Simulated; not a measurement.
## PtS2/PtS2 (1T bilayer): band edges against the vacuum level

Wanted: ionisation potential and electron affinity of PtS2/PtS2 (1T bilayer) from density functionals and G0W0.

Calculated with an electronic-structure code; density functionals and G0W0, plane waves, PAW, Coulomb interaction cut off across the vacuum.

## (1) Set-up

The cell holds 6 atoms: 2 Pt and 4 S. Cell: a = 3.542 Å, b = 3.542 Å, c = 40.100 Å, α = 90.0°, β = 90.0°, γ = 120.0°. Regions: layer 1 (PtS2), 3 atoms (1 Pt and 2 S); layer 2 (PtS2), 3 atoms (1 Pt and 2 S). Vacuum lies along c.

The structure was relaxed with PBE-D3(BJ). In the band run's own cell and settings the largest force is 0.08 eV/Å. The runs that relaxed it are not among those shown. Spin-orbit coupling is left out unless a step names it. The Coulomb interaction is cut off across the vacuum.

## (2) PBE, 6×6×1 mesh

Levels along a band path, at the cheap level, show where the edges lie and whether the meshes to come will hold them.

This step: DFT, PBE, plane waves, PAW; PAW set soft_1.

File input.yaml:

```yaml
crystal:
  lattice:
    - [3.5417747364, 0.0, 0.0]
    - [-1.7708873682, 3.0672668962, 0.0]
    - [0.0, 0.0, 40.1]
  atoms:
    - { symbol: Pt, position: [0.0, 0.0, 0.4256054526] }
    - { symbol: S, position: [0.3333333333, 0.6666666667, 0.4564877211] }
    - { symbol: S, position: [0.6666666667, 0.3333333333, 0.3946375626] }
    - { symbol: Pt, position: [0.6666666667, 0.3333333333, 0.5743945474] }
    - { symbol: S, position: [0.0, 0.0, 0.6053624374] }
    - { symbol: S, position: [0.3333333333, 0.6666666667, 0.5435122789] }
  periodic: [true, true, false]
kpoints:
  mp_grid: { grid: [6, 6, 1] }
  band_path:
    path:
      - [0, 0, 0]
      - [0.5, 0, 0]
      - [0.3333333333333, 0.3333333333333, 0]
      - [0, 0, 0]
    npoints: 10
hamiltonian:
  xc: pbe
  pseudopotentials: { kind: paw, paw: { folder: soft_1 } }
scf:
  occupations: { method: fermi_dirac, width: 0.02 }
  n_extra_bands: 6
output:
  eigenvalues: true
  forces: true
  stress: true
  write_density: true
  write_potential: true
  elf: true
  volumetric_format: npy
```

Command:

```
> dft run input.yaml --threads 4 --pin off --max-ram 17510MiB --backend cpu --events-out ev --progress --plain --runs-dir out
```

Numbers of over 12 decimals in the logs are rounded to 6 here.

The log of the run:

```text
scf.n_extra_bands = 6 over 30 filled bands (N_el = 60.0): the run solves 36 bands
Engine: dft, aarch64-unknown-linux-gnu
Pseudopotentials: kind: paw
Pseudopotential: Pt, paw, valence charge 18, recommended cutoff 420 eV (normal), soft_1/Pt.paw
Pseudopotential: S, paw, valence charge 6, recommended cutoff 420 eV (normal), soft_1/S.paw
Functional definition: PBE
  parameter kappa = 0.804
  parameter beta = 0.066725
  exchange = pbe_x(kappa = kappa, mu = beta*pi^2/3)
  correlation = pbe_c(beta = beta)
Crystal: 6 atoms, lattice volume = 435.629 Å³
Basis set: ecut = 420 eV, 8445 PW (Γ), exchange–correlation on 48×48×540 points (8 copies of the dense FFT grid, shifted against one another)
Bands: 36, of which v1, the nominal top of the filled ones, is band 30 counted from 1 (29 counted from 0)
Symmetry: 12 space group operations
Space group: P-3m1 (ITA 164), of the structure as read, at distance tolerance 7.6e-5 Å
k-points: 7 of 36
Non-local potential: Pt, projectors of the file, l = 0: 3, l = 1: 2, l = 2: 2, l = 3: 1
Non-local potential: S, projectors of the file, l = 0: 2, l = 1: 2, l = 2: 1
PAW form: soft (Blöchl's): semilocal exchange-correlation on the pseudo side does not see the compensation charge
PAW one-centre angular grid: Pt, 590 points (default); XC on 64 Gauss nodes
PAW one-centre angular grid: S, 110 points (default); XC on 64 Gauss nodes
Initial density: superposition of atomic densities (neutral atoms: chi_scale 0, normalization atom)
Initial wavefunctions: pseudopotential atomic-orbital guess
Functional: x = pbe(κ = 0.804, μ = 0.219515), c = pbe(β = 0.066725)
SCF iter   1: F=—  HF=-28662.489962 eV  |F-HF|=—  |Δ(HF+E_count)|=         —  Δρ=5.14e-2  dr2=1.40e1  ethr=3.10e-3  ⟨swp⟩=18.1  Hψ=2047  notcnv=0
preconditioner: auto → Resta (q_TF=auto, 1.961 Å⁻¹)  ε∞=2.9  [insulator: Δε(μ)=1.730 eV  Ē_g=8.492 eV  σ=0.020 eV  W_gap=1.00  n_scr=24 (ndim 8)  ℏωp=11.8 eV  f_vac=0.699  D(μ)=0.00/eV (n_scr^D=0)  ε∞_Penn≈2.9  vacuum switching on, ρ_ref=5.2e-3 e/Å³]
SCF iter   2: F=—  HF=-28660.815725 eV  |F-HF|=—  |Δ(HF+E_count)|=    1.67e0  Δρ=2.64e-2  dr2=5.16e0  ethr=3.10e-3  ⟨swp⟩=4.9  Hψ=862  notcnv=0  defer=14
SCF iter   3: F=—  HF=-28659.837391 eV  |F-HF|=—  |Δ(HF+E_count)|=   9.78e-1  Δρ=1.08e-2  dr2=1.78e-1  ethr=3.10e-3  ⟨swp⟩=4.1  Hψ=608  notcnv=0  defer=14
SCF iter   4: F=—  HF=-28659.838786 eV  |F-HF|=—  |Δ(HF+E_count)|=   1.39e-3  Δρ=2.16e-3  dr2=3.40e-2  ethr=2.97e-4  ⟨swp⟩=3.4  Hψ=624  notcnv=0  defer=14
SCF iter   5: F=—  HF=-28659.835733 eV  |F-HF|=—  |Δ(HF+E_count)|=   3.05e-3  Δρ=1.02e-3  dr2=2.15e-2  ethr=5.66e-5  ⟨swp⟩=3.9  Hψ=487  notcnv=0  defer=14
SCF iter   6: F=—  HF=-28659.833514 eV  |F-HF|=—  |Δ(HF+E_count)|=   2.22e-3  Δρ=3.03e-4  dr2=2.93e-4  ethr=3.58e-5  ⟨swp⟩=3.3  Hψ=419  notcnv=0  defer=14
SCF iter   7: F=—  HF=-28659.834049 eV  |F-HF|=—  |Δ(HF+E_count)|=   5.35e-4  Δρ=3.60e-4  dr2=1.09e-3  ethr=4.89e-7  ⟨swp⟩=3.7  Hψ=630  notcnv=0  defer=14
SCF iter   8: F=—  HF=-28659.833869 eV  |F-HF|=—  |Δ(HF+E_count)|=   1.81e-4  Δρ=8.46e-5  dr2=6.04e-5  ethr=4.89e-7  ⟨swp⟩=3.7  Hψ=569  notcnv=0  defer=14
SCF iter   9: F=—  HF=-28659.833868 eV  |F-HF|=—  |Δ(HF+E_count)|=   7.47e-7  Δρ=1.81e-5  dr2=4.29e-6  ethr=1.01e-7  ⟨swp⟩=3.3  Hψ=536  notcnv=0  defer=14
SCF iter  10: F=—  HF=-28659.833868 eV  |F-HF|=—  |Δ(HF+E_count)|=   8.15e-8  Δρ=5.37e-6  dr2=3.30e-7  ethr=7.14e-9  ⟨swp⟩=3.3  Hψ=512  notcnv=0  defer=14
SCF iter  11: F=-28659.833868 eV  HF=-28659.833868 eV  |F-HF|=9.83e-9  |Δ(HF+E_count)|=   1.11e-8  Δρ=1.08e-6  dr2=1.38e-8  ethr=1.67e-10  ⟨swp⟩=30.4  Hψ=3053  notcnv=0
SCF 1 converged in 11 iterations: F = -28659.833868 eV  dr2 = 1.38e-8
[...]
NSCF: frozen V_eff on 31 k-points
SCF converged after 11 iterations
Free energy (F): -28659.833868 eV
Harris-Foulkes:  -28659.833868 eV  (|F-HF|=9.83e-9)
Internal energy: -28659.833868 eV  (E = F + TS)
E sigma→0 (E₀):  -28659.833868 eV
Fermi energy:    -5.205673 eV
--- Per-component energies (eV) ---
  E_band       = -1616.258904
  E_kinetic    = 1611.241851
  E_local      = -199875.303071  (includes V_loc(G=0)·N_el)
  E_nonlocal   = 543.751548
  E_hartree    = 98824.262350
  E_xc         = -818.826311
  E_vxc        = -871.676184  (∫ρ·V_xc dr)
  E_paw        = -21400.811645  (= ΣΔE_a)
  E_vpaw       = -672.831807  (= ΣTr[D̂ρ^β])
  E_aug_tail   = 0.002223  (compensation charges beyond the density's cutoff)
  E_ewald      = 92455.849188
  E_smearing   = -0.000000  (= −TS)
  E_closure    = -0.000000  (closes the sum)
  Σ components = -28659.833868   (vs F -28659.833868, Δ=0.00e0)
--- Forces (eV/Å), atoms counted from 1 ---
  atom   1  Pt     0.00000000    -0.00000000    -0.06156059
  atom   2  S      0.00000000     0.00000000    -0.02720561
  atom   3  S      0.00000000     0.00000000    -0.07521654
  atom   4  Pt     0.00000000     0.00000000     0.06156059
  atom   5  S      0.00000000    -0.00000000     0.07521654
  atom   6  S      0.00000000     0.00000000     0.02720561
  max |Σ_I F_I| component: 1.39e-17 eV/Å
--- 2D stress c σ (N/m, compression-positive) ---
        2.896201      -0.000000       0.000000
        0.000000       2.896201       0.000000
        0.000000       0.000000       0.000000
  P = ½ c Tr σ = 2.8962 N/m
--- Band table (eV; the first three rows and the last of 7) ---
  k-point 0: bands = [... 26 lower, -6.6283, -6.5803, -6.5803, -6.5316, -3.1539, -3.1539, -3.0694, -3.0694, ... 2 higher]
  k-point 1: bands = [... 26 lower, -6.5129, -6.4970, -6.4386, -6.0383, -4.3626, -4.1917, -3.4926, -3.4075, ... 2 higher]
  k-point 2: bands = [... 26 lower, -7.1937, -7.1580, -6.9473, -6.6044, -4.3133, -3.9474, -3.5401, -3.4416, ... 2 higher]
  k-point 6: bands = [... 26 lower, -7.2480, -7.0544, -7.0544, -6.8501, -4.2913, -4.1903, -4.1903, -4.0466, ... 2 higher]
```

It took 5.6 s on 4 threads of Arm Neoverse V2, shared host; peak memory 0.78 GiB; 22 s of CPU time.

Numbers from this step:

* filled bands: 30
* gap: 1.340 eV
* valence top at: k = (0.100, 0.100, 0.000)
* conduction bottom at: k = (0.250, 0.000, 0.000)
* least direct gap: 1.493 eV
* cell height: 40.1 Å
* thickness between outer atoms: 8.450 Å
* ionisation potential (top face): 6.023 eV
* electron affinity (top face): 4.683 eV

The gap is indirect, with the least direct gap 0.15 eV higher.

Planar mean of the electrostatic potential energy against height above the sheet's middle:

| height above the sheet's middle (Å) | planar mean of the electrostatic potential energy (eV) |
| --- | --- |
| -8 | -6.1e-4 |
| -7 | -0.00935 |
| -6 | -0.182 |
| -5 | -3.97 |
| -4 | -13.4 |
| -3 | -19.6 |
| -2 | -13.5 |
| -1 | -4.42 |
| 0 | -0.474 |
| 1 | -4.42 |
| 2 | -13.5 |
| 3 | -19.6 |
| 4 | -13.4 |
| 5 | -3.97 |
| 6 | -0.182 |
| 7 | -0.00935 |
| 8 | -6.1e-4 |

## (3) HSE06, 6×6×1 mesh

HSE06 mixes in a quarter of exact exchange at short range. Exchange couples all pairs of k points, which makes a full band path dear, so levels are read on the mesh and at chosen points.

This step: DFT, HSE06, plane waves, PAW; PAW set soft_1.

Changes to input.yaml since step 2:

```diff
@@ -17,12 +17,14 @@
     path:
-      - [0, 0, 0]
-      - [0.5, 0, 0]
-      - [0.3333333333333, 0.3333333333333, 0]
-      - [0, 0, 0]
-    npoints: 10
+      - [0.0, 0.0, 0.0]
+      - [0.5, 0.0, 0.0]
+      - [0.3333333333, 0.3333333333, 0.0]
+      - [0.1, 0.1, 0.0]
+      - [0.25, 0.0, 0.0]
+      - [0.2, 0.0, 0.0]
+    npoints: 1
 hamiltonian:
-  xc: pbe
+  xc: hse06
   pseudopotentials: { kind: paw, paw: { folder: soft_1 } }
 scf:
-  occupations: { method: fermi_dirac, width: 0.02 }
+  occupations: { method: fixed }
   n_extra_bands: 6
@@ -30,4 +32,2 @@
   eigenvalues: true
-  forces: true
-  stress: true
   write_density: true
```

The log of the run:

```text
[...]
davidson cushion auto → on  (no smearing: the cushion is to keep the highest requested band from converging to the state above it; pin scf.eigensolver.cushion to override)
Crystal: 6 atoms, lattice volume = 435.629 Å³
Basis set: ecut = 420 eV, 8445 PW (Γ)
Bands: 36, of which v1, the nominal top of the filled ones, is band 30 counted from 1 (29 counted from 0)
[... 1 set-up line left out ...]
[...]
k-points: 7 of 36
[...]
iter 1 solved again at ethr=2.49e-2 eV; its pass at ethr=1.00e-1 eV (dr2=1.49e1 eV) is discarded
[...]
SCF iter   6: F=—  HF=-28659.841339 eV  |F-HF|=—  |Δ(HF+E_count)|=   5.65e-2  Δρ=1.29e-3  dr2=7.16e-3  ethr=1.67e-5  ⟨swp⟩=5.0  Hψ=1363  notcnv=0  defer=2
[...]
hybrid SCF converged: 2 outer / 12 inner (+8 warm-up), last move |dexx| = 2.51e-6 eV, tail = 1.17e-7 eV
Stability not checked: this state was not tested for a lower state beside it, because the functional holds exact exchange (a hybrid, or Hartree-Fock), whose exchange loop this test does not read (fock_operator; see scf.lower_state_search)
Free energy (F): -28666.211779 eV
Frozen-core exchange: fock
[...]
Internal energy: -28666.211779 eV  (E = F + TS)
E sigma→0 (E₀):  -28666.211779 eV
Fermi energy:    -6.681293 eV
[...]
--- Band table (eV; the first three rows and the last of 7) ---
  k-point 0: bands = [... 26 lower, -7.1719, -7.1202, -7.1202, -7.1182, -2.8964, -2.8964, -2.8042, -2.8042, ... 2 higher]
  k-point 1: bands = [... 26 lower, -7.2008, -7.1761, -7.1513, -6.6813, -4.2075, -4.0157, -3.2320, -3.1386, ... 2 higher]
  k-point 2: bands = [... 26 lower, -8.0050, -7.9634, -7.7385, -7.3432, -4.1229, -3.7421, -3.2667, -3.1568, ... 2 higher]
  k-point 6: bands = [... 26 lower, -8.2938, -8.0639, -8.0639, -7.8111, -4.0577, -3.9552, -3.9552, -3.8017, ... 2 higher]
  the weakly bound empty levels are not read free of the cell's end (exact_exchange)
```

Run time: 2.2 min. Hardware: 4 threads; peak memory 6.5 GiB.

Numbers from this step:

```yaml
gap: 2.137 eV
valence_top_at: k = (0.100, 0.100, 0.000)
conduction_bottom_at: k = (0.250, 0.000, 0.000)
least_direct_gap: 2.281 eV
cell_height: 40.1 Å
thickness_between_outer_atoms: 8.450 Å
ionisation_potential_top_face: 6.662 eV
electron_affinity_top_face: 4.526 eV
exact_exchange_fraction: 0.25
```

The gap stands +0.80 eV against PBE.

## (4) G0W0@PBE, 289 bands, 6×6×1 mesh

G0W0 replaces the xc potential by the self-energy, built once from these orbitals. Only a window of levels is corrected, while the sums run over the empty bands that the input names. This step takes PAW set soft_1 files.

This step: G0W0 on PBE, plane waves, PAW; PAW set soft_1.

Changes to input.yaml since step 3:

```diff
@@ -15,13 +15,4 @@
   mp_grid: { grid: [6, 6, 1] }
-  band_path:
-    path:
-      - [0.0, 0.0, 0.0]
-      - [0.5, 0.0, 0.0]
-      - [0.3333333333, 0.3333333333, 0.0]
-      - [0.1, 0.1, 0.0]
-      - [0.25, 0.0, 0.0]
-      - [0.2, 0.0, 0.0]
-    npoints: 1
 hamiltonian:
-  xc: hse06
+  xc: pbe
   pseudopotentials: { kind: paw, paw: { folder: soft_1 } }
@@ -29,8 +20,7 @@
   occupations: { method: fixed }
-  n_extra_bands: 6
-output:
-  eigenvalues: true
-  write_density: true
-  write_potential: true
-  elf: true
-  volumetric_format: npy
+gw:
+  n_empty_bands: 259
+  ecut_chi: 41
+  qp_bands: [v2, c2]
+  qp_kpoints: band_edges
+  screening: { model: contour_deformation }
```

The log of the run:

```text
[...]
Crystal: 6 atoms, lattice volume = 435.629 Å³
Basis set: ecut = 420 eV, 8445 PW (Γ)
Bands: 36, of which v1, the nominal top of the filled ones, is band 30 counted from 1 (29 counted from 0)
[... 1 set-up line left out ...]
[...]
k-points: 7 of 36
[...]
1    32     -4.1915   -16.3680    -2.6581   -19.8702  0.7343    -3.3213    -3.3475  root
[...]
6    29     -7.0543   -25.6484     3.8140   -21.7729  0.7098    -7.1159    -7.1157  root
     6    30     -6.8500   -25.4455     3.6204   -21.8086  0.7160    -6.8665    -6.8664  root
     6    31     -4.2912   -16.5382    -2.9003   -20.3097  0.7303    -3.3921    -3.4200  root
     6    32     -4.1901   -16.1786    -2.9498   -19.9912  0.7291    -3.2990    -3.3274  root
[key lines of the parts left out:]
SCF converged after 10 iterations
Free energy (F): -28659.833967 eV
Fermi energy:    -6.038171 eV
```

Wall time 71 s (4 threads); peak memory 1.9 GiB; 4.5 min of CPU time.

This step gave:

```
bands summed                                 : 289
plane waves in the screening matrix          : 239
G0W0 gap on the mesh                         : 2.424 eV
k of the valence top                         : 0, 0.1667, 0
k of the conduction bottom                   : 0, 0.1667, 0
starting gap on the mesh                     : 1.676 eV
least direct G0W0 gap on the computed points : 2.424 eV
```

The gap on the mesh goes from 1.68 eV to 2.42 eV, a correction of +0.75 eV. Between the two edge states, bare exchange in place of the xc potential would open the gap by 5.82 eV, and correlation takes back 5.07 eV. The start differs from the 1.34 eV found before because this mesh misses an edge.

## (5) G0W0@PBE, 672 bands, 6×6×1 mesh

Another rung: the empty bands reach about as high as the screening cutoff, so the two stay in balance.

Changes to input.yaml since step 4:

```diff
@@ -20,5 +20,6 @@
   occupations: { method: fixed }
+  convergence: { dr2_threshold: 1.0e-10 }
 gw:
-  n_empty_bands: 259
-  ecut_chi: 41
+  n_empty_bands: 642
+  ecut_chi: 75.0
   qp_bands: [v2, c2]
```

The log of the run:

```text
[...]
Crystal: 6 atoms, lattice volume = 435.629 Å³
Basis set: ecut = 420 eV, 8445 PW (Γ)
Bands: 36, of which v1, the nominal top of the filled ones, is band 30 counted from 1 (29 counted from 0)
[... 1 set-up line left out ...]
[...]
k-points: 7 of 36
[...]
1    32     -4.1917   -16.3680    -2.9091   -19.8702  0.7289    -3.5873    -3.5986  root
[...]
6    29     -7.0544   -25.6484     3.5609   -21.7728  0.7048    -7.3728    -7.3689  root
     6    30     -6.8501   -25.4455     3.3551   -21.8086  0.7105    -7.1346    -7.1318  root
     6    31     -4.2913   -16.5382    -3.1524   -20.3097  0.7248    -3.6598    -3.6722  root
     6    32     -4.1903   -16.1786    -3.2055   -19.9911  0.7236    -3.5709    -3.5832  root
[key lines of the parts left out:]
SCF converged after 12 iterations
Free energy (F): -28659.833967 eV
Fermi energy:    -6.038290 eV
```

It took 7.2 min on 4 threads; peak memory 4.9 GiB.

This step gave:

```yaml
bands_summed: 672
plane_waves_in_the_screening_matrix: 699
g0w0_gap_on_the_mesh: 2.480 eV
k_of_the_valence_top: 0, 0.1667, 0
k_of_the_conduction_bottom: 0, 0.1667, 0
starting_gap_on_the_mesh: 1.676 eV
least_direct_g0w0_gap_on_the_computed_points: 2.480 eV
```

Against the run with 6×6×1 mesh, 259 empty bands, screening to 41 eV, PAW set soft_1 files, the gap moves by +0.06 eV.

## (6) Edges on one scale

Energies in eV below the vacuum level of the top face. Times are wall times on 4 threads of Arm Neoverse V2, shared host, good to a factor of about two.

| level | mesh | ionisation potential | electron affinity | difference | time |
| --- | --- | --- | --- | --- | --- |
| PBE | 6×6×1 | 6.02 | 4.68 | 1.34 | 5.6 s |
| HSE06 | 6×6×1 | 6.66 | 4.53 | 2.14 | 2.2 min |
| G0W0@PBE, 289 bands | 6×6×1 | 5.98 | 3.56 | 2.42 | 71 s |
| G0W0@PBE, 672 bands | 6×6×1 | 6.28 | 3.80 | 2.48 | 7.2 min |

## (7) What came out

| Quantity | Value |
| --- | --- |
| PBE | IP 6.02 eV, EA 4.68 eV |
| HSE06 | IP 6.66 eV, EA 4.53 eV |
| G0W0@PBE, 672 bands (short of the band limit) | IP 6.28 eV, EA 3.80 eV |
| estimated G0W0 limit | IP 6.51 eV, EA 3.99 eV |
| known limits | not at the basis limit; coarse mesh for a sheet; no spin polarisation; d states lean on the start; no spin-orbit coupling |

What this shows: From 289 to 672 bands the ionisation potential grows by +0.30 eV while the gap changes by +0.06 eV. A line in one over the bands estimates limits of 6.51 eV and 3.99 eV. The 6×6×1 mesh misses a band edge: over a band path and the mesh of a run apart the PBE gap is 1.34 eV, so the G0W0 gap over the zone may lie about 0.34 eV below its value on the mesh. Absolute G0W0 levels, the valence edge above all, usually converge more slowly with bands than the gap, and all values hold for this one mesh. The mesh in the plane is coarse for a sheet; gap and any exciton binding can still move on denser ones. The runs have no spin polarisation. For a closed low-spin shell that is the natural state; where a d or f shell is open it is a constraint, and the gap is then not the crystal's own. With d states at the gap, one-shot GW leans hard on its start. The many-body steps are scalar-relativistic: spin-orbit coupling is not in them.

[Paths, hosts, dates, memory and timing lines, banners, echoed tables and standing remarks are left out of the program output.]

[Logs are printed without paths, hosts, clocks, repeated set-up lines and the standing remarks that a program may print on its own settings, such as how far it seeks lower states.]

[Runs of the session that timed out or met a known fault of the program may be left out.]

[Cells called generated may have been cut or substituted from an entry of the Crystallography Open Database or the Materials Project.]

[Hosts, paths, dates, database ids (printed as entryN), source tags and the programs' standing remarks are cut or masked in the printed files.]
